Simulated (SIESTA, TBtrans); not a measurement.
# Green-function transport: 5 layers of MgO(001) between ordered FeCo, Co at both faces (100) leads (relaxed at zero bias, lead layers held), part 3 of 5

A study of how the conductance of 5 layers of MgO(001) between ordered FeCo, Co at both faces (100) leads (relaxed at zero bias, lead layers held) changes with the level of theory. The current runs along the third cell vector; the first and last atoms are layers of the leads.

SIESTA 5.4.2 and TBtrans 5.4.2; PBE, numerical atomic orbitals (DZP), PseudoDojo norm-conserving files converted to PSML; other levels are named step by step (the session's first sound run).

So far. Step 2 (Relaxing the channel): The path lists 6 of the run's 7 geometries; the energy of the last one is missing from the table. From the first geometry to the last the energy changes by -0.366 eV. Step 3 (One principal layer of the lead): SIESTA lists orbital radii in bohr. The longest on the lead's atoms, 6.58 bohr, is 3.48 Å, so two such orbitals overlap up to 6.96 Å; the nearest atoms of layers two apart are 10.20 Å apart.

## Step 4: Self-consistent junction, 0 V, case PBE, DZP, periodic

This step: PBE, numerical atomic orbitals (DZP), PseudoDojo norm-conserving files converted to PSML; periodic run of the junction (SIESTA 5.4.2).

System of this step: 5 layers of MgO(001) between ordered FeCo, Co at both faces (100) leads as built, then relaxed. The cell holds 27 atoms: 8 Fe, 9 Co, 5 O and 5 Mg. Its edges and angles: a = 2.857 Å, b = 2.857 Å, c = 35.576 Å, α = 90.0°, β = 90.0°, γ = 90.0°. Regions: left electrode layer, 6 atoms (3 Fe and 3 Co); scattering region, 15 atoms (2 Fe, 3 Co, 5 O and 5 Mg); right electrode layer, 6 atoms (3 Fe and 3 Co). The structure's axis is c.

The junction runs as a periodic cell, and its Hamiltonian is saved for the transmission.

Contents of DEV.fdf:

```
SystemLabel DEV
NumberOfAtoms 27
NumberOfSpecies 4
%block ChemicalSpeciesLabel
  1 26 Fe
  2 27 Co
  3 8 O
  4 12 Mg
%endblock ChemicalSpeciesLabel
LatticeConstant 1.0 Ang
%block LatticeVectors
  2.857000 0.000000 0.000000
  0.000000 2.857000 0.000000
  0.000000 0.000000 35.576000
%endblock LatticeVectors
AtomicCoordinatesFormat Ang
%block AtomicCoordinatesAndAtomicSpecies
  0.000000 0.000000 0.714250 1
  1.428500 1.428500 2.142750 2
  0.000000 0.000000 3.571250 1
  1.428500 1.428500 4.999750 2
  0.000000 0.000000 6.428250 1
  1.428500 1.428500 7.856750 2
  -0.000000 0.000000 9.305670 1
  1.428500 1.428500 10.570792 2
  1.428500 1.428500 12.736002 3
  -0.000000 -0.000000 12.670524 4
  0.000000 -0.000000 14.898237 3
  1.428500 1.428500 14.900485 4
  1.428500 1.428500 17.075434 3
  0.000000 -0.000000 17.075816 4
  0.000000 0.000000 19.247157 3
  1.428500 1.428500 19.237115 4
  1.428500 1.428500 21.405517 3
  0.000000 -0.000000 21.463358 4
  1.428500 1.428500 23.576777 2
  0.000000 -0.000000 24.842893 1
  1.428500 1.428500 26.326426 2
  0.000000 0.000000 27.719250 1
  1.428500 1.428500 29.147750 2
  0.000000 0.000000 30.576250 1
  1.428500 1.428500 32.004750 2
  0.000000 0.000000 33.433250 1
  1.428500 1.428500 34.861750 2
%endblock AtomicCoordinatesAndAtomicSpecies
%block DM.InitSpin
  1 2.60
  2 1.80
  3 2.60
  4 1.80
  5 2.60
  6 1.80
  7 2.60
  8 1.80
  19 1.80
  20 2.60
  21 1.80
  22 2.60
  23 1.80
  24 2.60
  25 1.80
  26 2.60
  27 1.80
%endblock DM.InitSpin
XC.Functional GGA
XC.Authors PBE
PAO.BasisSize DZP
PAO.EnergyShift 0.01 Ry
PAO.SplitNorm 0.15
Mesh.Cutoff 300 Ry
ElectronicTemperature 300 K
Spin polarized
MaxSCFIterations 200
SCF.MustConverge true
SCF.DM.Tolerance 0.0001
SCF.H.Tolerance 0.001 eV
SCF.Mixer.Method Pulay
SCF.Mixer.Weight 0.05
SCF.Mixer.History 10
WriteMullikenPop 1
%block kgrid.MonkhorstPack
  10 0 0 0.0
  0 10 0 0.0
  0 0 2 0.0
%endblock kgrid.MonkhorstPack
%block TS.Elecs
  Left
  Right
%endblock TS.Elecs
%block TS.Elec.Left
  HS ELEC.TSHS
  DM-init bulk
  chemical-potential Left
  semi-inf-direction -A3
  electrode-position 1
  bulk true
  Eta 0.0001 eV
  Out-of-core false
  tbt.Out-of-core false
%endblock TS.Elec.Left
%block TS.Elec.Right
  HS ELEC.TSHS
  DM-init bulk
  chemical-potential Right
  semi-inf-direction +A3
  electrode-position end -1
  bulk true
  Eta 0.0001 eV
  Out-of-core false
  tbt.Out-of-core false
%endblock TS.Elec.Right
%block TS.ChemPots
  Left
  Right
%endblock TS.ChemPots
%block TS.ChemPot.Left
  mu V/2
  contour.eq
    begin
      C-Left
      T-Left
    end
%endblock TS.ChemPot.Left
%block TS.Contour.C-Left
  part circle
  from -120.0 eV + V/2 to -10 kT + V/2
  points 40
  method g-legendre
%endblock TS.Contour.C-Left
%block TS.Contour.T-Left
  part tail
  from prev to inf
  points 10
  method g-fermi
%endblock TS.Contour.T-Left
%block TS.ChemPot.Right
  mu -V/2
  contour.eq
    begin
      C-Right
      T-Right
    end
%endblock TS.ChemPot.Right
%block TS.Contour.C-Right
  part circle
  from -120.0 eV - V/2 to -10 kT - V/2
  points 40
  method g-legendre
%endblock TS.Contour.C-Right
%block TS.Contour.T-Right
  part tail
  from prev to inf
  points 10
  method g-fermi
%endblock TS.Contour.T-Right
TS.Elecs.Neglect.Principal true
TS.Contours.Eq.Pole 2.5 eV
%block TS.Contours.nEq
  neq
%endblock TS.Contours.nEq
%block TS.Contour.nEq.neq
  part line
  from -|V|/2 - 5 kT to |V|/2 + 5 kT
  delta 0.02 eV
  method mid-rule
%endblock TS.Contour.nEq.neq
Diag.ParallelOverK true
SaveElectrostaticPotential true
DM.UseSaveDM true
SolutionMethod diagon
TS.HS.Save true
```

On the command line:

```console
OMP_NUM_THREADS=1 mpirun -n 4 siesta DEV.fdf > periodic.scf0.out
```

The log of the run:

```text
[set-up: chosen lines alone; mixer, timer, moment and ruler lines and repeats of a warning are left out throughout]
                           *  WELCOME TO SIESTA  *
reinit: Reading from file DEV.fdf
reinit: System Label: DEV
Semicore shell(s) with  8 electrons included in the valence for Fe
Semicore shell(s) with  8 electrons included in the valence for Co
Semicore shell(s) with  8 electrons included in the valence for Mg
# WARNING: This information might be incomplete!
siesta: System type = bulk
initatomlists: Number of atoms, orbitals, and projectors:     27   433   411
redata: Spin configuration                          = collinear
redata: Mesh Cutoff                                 =   300.0000 Ry
redata: Max. number of SCF Iter                     =      200
Total number of electrons:   361.000000
siesta: k-grid: Number of k-points = 116
Attempting to read DM from file... Failed...
InitMesh: MESH = 30 x 30 x 384 = 345600
InitMesh: Mesh cutoff (required, used) =   300.000   304.736 Ry
[...]
iscf     Eharris(eV)        E_KS(eV)     FreeEng(eV)     dDmax    Ef(eV) dHmax(eV)
   scf:    1   -74662.218085   -74964.030494   -74964.048407  0.645214 -1.763683 78.377092
   scf:    2   -40527.513673   -63974.729758   -63974.787225  0.956533 -3.124275979.212550
   scf:    3   -71375.496144   -74813.025133   -74813.054266  0.903484 -2.365139165.389226
   scf:    4   -74925.477061   -74923.911772   -74923.931341  0.140135 -2.573859112.702313
   scf:    5   -74991.446424   -74981.513330   -74981.528873  0.085004 -2.649222 77.828311
   scf:    6   -75057.709883   -75023.779250   -75023.790871  0.092022 -3.308204 65.903755
   scf:    7   -75091.892796   -75062.810806   -75062.822281  0.082945 -3.930358 41.326780
   scf:    8   -75084.765393   -75082.421847   -75082.439037  0.071684 -4.174279  8.331724
   scf:    9   -75049.911935   -75072.475933   -75072.498385  0.048958 -4.271163 29.824646
   scf:   10   -75063.667267   -75070.486104   -75070.510806  0.069567 -3.988883 36.269734
   scf:   11   -75065.875894   -75068.519277   -75068.545673  0.024507 -4.069416 40.002010
   scf:   12   -75091.825131   -75083.457550   -75083.479650  0.028093 -4.112988 15.250814
   scf:   13   -75087.096369   -75086.043704   -75086.061056  0.009651 -4.096339  4.192698
   scf:   14   -75086.296850   -75086.193874   -75086.210705  0.003187 -4.085080  2.236905
   scf:   15   -75086.278823   -75086.257263   -75086.273741  0.003239 -4.073468  0.986725
   scf:   16   -75086.317394   -75086.287599   -75086.303562  0.005639 -4.064158  0.734441
   scf:   17   -75086.411403   -75086.350904   -75086.366032  0.018262 -4.030534  0.309882
   scf:   18   -75086.367883   -75086.360741   -75086.375970  0.005315 -4.014369  0.461686
   scf:   19   -75086.361349   -75086.366238   -75086.381521  0.003612 -4.015076  0.677924
   scf:   20   -75086.353864   -75086.369438   -75086.385062  0.002386 -4.013591  0.749906
   scf:   21   -75086.385182   -75086.379379   -75086.395140  0.004019 -4.014267  0.123121
   scf:   22   -75086.381045   -75086.380206   -75086.396032  0.000994 -4.014643  0.114269
   scf:   23   -75086.383175   -75086.381739   -75086.397691  0.002721 -4.012507  0.044004
   scf:   24   -75086.382208   -75086.381981   -75086.397978  0.000549 -4.011307  0.037707
   scf:   25   -75086.382472   -75086.382223   -75086.398275  0.000709 -4.010735  0.022745
   scf:   26   -75086.383119   -75086.382649   -75086.398835  0.001473 -4.008473  0.027798
   scf:   27   -75086.382760   -75086.382709   -75086.398922  0.000418 -4.008278  0.009888
   scf:   28   -75086.382729   -75086.382718   -75086.398952  0.000284 -4.007754  0.006521
   scf:   29   -75086.382721   -75086.382720   -75086.398962  0.000212 -4.007230  0.011167
   scf:   30   -75086.382712   -75086.382716   -75086.398969  0.000207 -4.007026  0.007915
   scf:   31   -75086.382713   -75086.382714   -75086.398973  0.000108 -4.006839  0.005643
   scf:   32   -75086.382694   -75086.382704   -75086.398973  0.000157 -4.006799  0.003791
   scf:   33   -75086.382707   -75086.382706   -75086.398976  0.000073 -4.006796  0.002284
   scf:   34   -75086.382709   -75086.382707   -75086.398978  0.000051 -4.006771  0.002117
   scf:   35   -75086.382712   -75086.382710   -75086.398979  0.000071 -4.006717  0.001148
   scf:   36   -75086.382710   -75086.382710   -75086.398979  0.000014 -4.006677  0.001208
   scf:   37   -75086.382711   -75086.382710   -75086.398979  0.000031 -4.006674  0.000861
SCF Convergence by DM+H criterion
max |DM_out - DM_in|         :     0.0000314017
max |H_out - H_in|      (eV) :     0.0008605768
SCF cycle converged after 37 iterations
[...]
siesta: E_KS(eV) =           -75086.3827
[...]
Max    0.402397    constrained
[...]
siesta: Final energy (eV):
siesta:  Band Struct. =  -13078.524208
siesta:       Kinetic =   35351.454484
siesta:       Hartree =   57132.959474
siesta:         Edftu =       0.000000
siesta:       Eso     =       0.000000
siesta:    Ext. field =       0.000000
siesta:         Exch. =  -11787.846247
siesta:         Corr. =    -620.085270
siesta:     Bulk bias =       0.000000
siesta:   Exch.-corr. =  -12407.931518
siesta:  Ion-electron = -151593.397601
siesta:       Ion-ion =   -3569.467550
siesta:       Ekinion =       0.000000
siesta: D3 dispersion =       0.000000
siesta:         Total =  -75086.382710
siesta:         Fermi =      -4.006674
siesta: Atomic forces (eV/Ang):
siesta:      1   -0.000000   -0.000000    0.054122
siesta:      2   -0.000000    0.000000   -0.009247
siesta:      3    0.000000   -0.000000    0.033908
siesta:      4   -0.000000    0.000000   -0.050708
siesta:      5    0.000000    0.000000    0.211674
siesta:      6   -0.000000    0.000000   -0.402397
siesta:      7   -0.000000    0.000000   -0.024170
siesta:      8    0.000000    0.000000   -0.066220
siesta:      9   -0.000000    0.000000   -0.029771
siesta:     10   -0.000000   -0.000000    0.056812
siesta:     11    0.000000    0.000000   -0.046147
siesta:     12   -0.000000    0.000000    0.099621
siesta:     13   -0.000000    0.000000   -0.011251
siesta:     14   -0.000000   -0.000000   -0.141487
siesta:     15    0.000000    0.000000    0.037444
siesta:     16   -0.000000   -0.000000    0.124790
siesta:     17    0.000000   -0.000000    0.006546
siesta:     18   -0.000000   -0.000000    0.183901
siesta:     19   -0.000000   -0.000000    0.134620
siesta:     20   -0.000000   -0.000000    0.013461
siesta:     21   -0.000000    0.000000    0.117333
siesta:     22    0.000000    0.000000   -0.123079
siesta:     23   -0.000000   -0.000000    0.096203
siesta:     24    0.000000   -0.000000   -0.032993
siesta:     25   -0.000000   -0.000000    0.041905
siesta:     26    0.000000   -0.000000   -0.010476
siesta:     27   -0.000000    0.000000    0.010482
siesta: ----------------------------------------
siesta:    Tot   -0.000000    0.000000    0.274877
[...]
WARNING: BASIS_ENTHALPY and BASIS_HARRIS_ENTHALPY files are deprecated. They will be removed in future releases.
[...]
Mulliken Atomic Populations:
Atom #   charge [q] valence [e]      Sz [e]  Species
     1     0.007075   15.992925    2.919036  Fe
     2    -0.007656   17.007656    1.733059  Co
     3     0.006471   15.993529    2.911218  Fe
     4    -0.006401   17.006401    1.719794  Co
     5     0.004166   15.995834    2.909708  Fe
     6     0.027882   16.972118    1.663213  Co
     7    -0.103313   16.103313    2.805149  Fe
     8     0.108955   16.891045    1.656115  Co
     9    -0.916863    6.916863    0.023951  O
    10     0.887300    9.112700   -0.056345  Mg
    11    -1.006920    7.006920    0.000966  O
    12     1.005988    8.994012    0.003993  Mg
    13    -1.017806    7.017806    0.000071  O
    14     1.009989    8.990011   -0.000056  Mg
    15    -1.010769    7.010769    0.001022  O
    16     1.007916    8.992084    0.004004  Mg
    17    -0.915744    6.915744    0.024452  O
    18     0.890273    9.109727   -0.055290  Mg
    19     0.108994   16.891006    1.669375  Co
    20    -0.096125   16.096125    2.819090  Fe
    21     0.026508   16.973492    1.666440  Co
    22    -0.006804   16.006804    2.896297  Fe
    23    -0.002322   17.002322    1.715573  Co
    24     0.006137   15.993863    2.912016  Fe
    25    -0.006420   17.006420    1.732987  Co
    26     0.006599   15.993401    2.918312  Fe
    27    -0.007112   17.007112    1.729640  Co
-------------------------------------------
 Total     0.000000               38.323790
[...]
Job completed
Job completed
```

Run time: 10 min. Hardware: 4 MPI ranks of Arm Neoverse V2, shared host; peak memory 1.2 GiB.

Numbers from this step:

- free energy: -75086.3990 eV
- Fermi energy: -4.007 eV
- orbitals: 433

Mulliken moment by element, in μB:

```csv
element,atoms,mean,spread (r.m.s.),least,largest
Fe,8,2.89,0.04,2.81,2.92
Co,9,1.70,0.03,1.66,1.73
O,5,0.01,0.01,0.00,0.02
Mg,5,-0.02,0.03,-0.06,0.00
```

The atoms farthest from the mean of their element:

```
atom        x, y, z (Å)  Mulliken moment (μB)
 Fe7   0.00, 0.00, 9.31                  2.81
Fe20  0.00, 0.00, 24.84                  2.82
 Co8  1.43, 1.43, 10.57                  1.66
Mg10  0.00, 0.00, 12.67                 -0.06
Mg18  0.00, 0.00, 21.46                 -0.06
 Co6   1.43, 1.43, 7.86                  1.66
 Co2   1.43, 1.43, 2.14                  1.73
Co25  1.43, 1.43, 32.00                  1.73
```

This run is periodic; the leads' self-energies come in only at the next step.

(Part 3 of 5 ends here.)

[Logs are printed without paths, hosts, clocks, repeated set-up lines and the standing remarks that a program may print on its own settings, such as how far it seeks lower states.]

[Hosts, paths, dates, database ids (printed as entryN), source tags and the programs' standing remarks are cut or masked in the printed files.]

[The hand estimate by Mott's formula is printed only where it lies within 25 % of the full integral.]
